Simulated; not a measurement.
# CdO monolayer: optical mode 1 A2'' against strain, fitted and tested on a withheld row

System: CdO monolayer, 1 Cd and 1 O in the cell. From the study “CdO monolayer: modes against uniaxial strain along a, the zigzag direction, with the width clamped”.

Method: DFT LDA, scalar-relativistic, plane waves, PAW; PAW set soft_1. Settings shared by all rows: cutoff 420 eV, 9×9×1 k-mesh. The width is clamped, so the contraction across the strain that a free sheet shows is left out. These are harmonic frequencies at zero temperature: anharmonic shifts, linewidths and thermal expansion are left out. The starting cell was built on a prototype and not taken from a measurement. The PAW files were made for PBE; the program adapts parts of them to the functional of the run, but their partial waves stay those of PBE, an approximation that was not tested in this session. Only the zone centre was solved, so an instability at another wavevector cannot show here. In a sheet the LO-TO splitting vanishes at the zone centre, so no such term is missing here.

Optical modes are counted from below at rest and tracked from member to member by their patterns, and modes that stay within 0.3 cm⁻¹ of each other stand once; the cell is clamped and the atoms are relaxed.

The table, with one value held back:

```tsv
strain (%)	optical mode 1 A2'' (cm⁻¹)
-3	161.27
-2	170.26
-1	178.31
0	185.53
1	192.00
2	197.81
3	203.00
4	?
5	211.69
```

What optical mode 1 A2'' should the row at strain = 4 % hold? Fit a suitable law to the other rows.

**Law.** A mode that keeps its pattern shifts smoothly with strain, linearly at first; a cubic holds the slope and its change. In symbols, ω = c0 + c1 x + c2 x² + c3 x³, x in %, with optical mode 1 A2'' in cm⁻¹.

**Fit.** Least squares on 8 rows gives c0 = 185.541, c1 = 6.8494, c2 = -0.37892 and c3 = 0.011053.

```tsv
strain (%)	computed	fit	computed − fit
-3	161.27	161.284	-0.014
-2	170.26	170.238	0.022
-1	178.31	178.302	0.008
0	185.53	185.541	-0.011
1	192.00	192.023	-0.023
2	197.81	197.813	-0.003
3	203.00	202.977	0.023
5	211.69	211.697	-0.007
```

At zero strain the mode shifts by 6.85 cm⁻¹, or 3.69 %, for each percent of strain.

**Prediction.** At strain = 4 % the law predicts 207.583 cm⁻¹. The computed value is 207.61 cm⁻¹, 0.027 above the prediction (under 0.1 % of it). The row lies between fitted rows, so this is an interpolation. The miss is 1.7 times the rms residual of the fit, 0.016.

Wall times in the study that this comes from, which may hold more runs than are used here (LDA, CdO, 2 atoms, k-mesh 9×9×1, cutoff 420 eV), all on 4 threads of Arm Neoverse V1, shared host:

| run | runs | wall time |
| --- | --- | --- |
| cell relaxation | 2 | 3.9 to 12 s each |
| DFPT phonons | 9 | 16 to 25 s each |
| relaxation of atoms | 8 | 10 to 13 s each |

[Logs are printed without paths, hosts, clocks, repeated set-up lines and the standing remarks that a program may print on its own settings, such as how far it seeks lower states.]

[Hosts, paths, dates, database ids (printed as entryN), source tags and the programs' standing remarks are cut or masked in the printed files.]
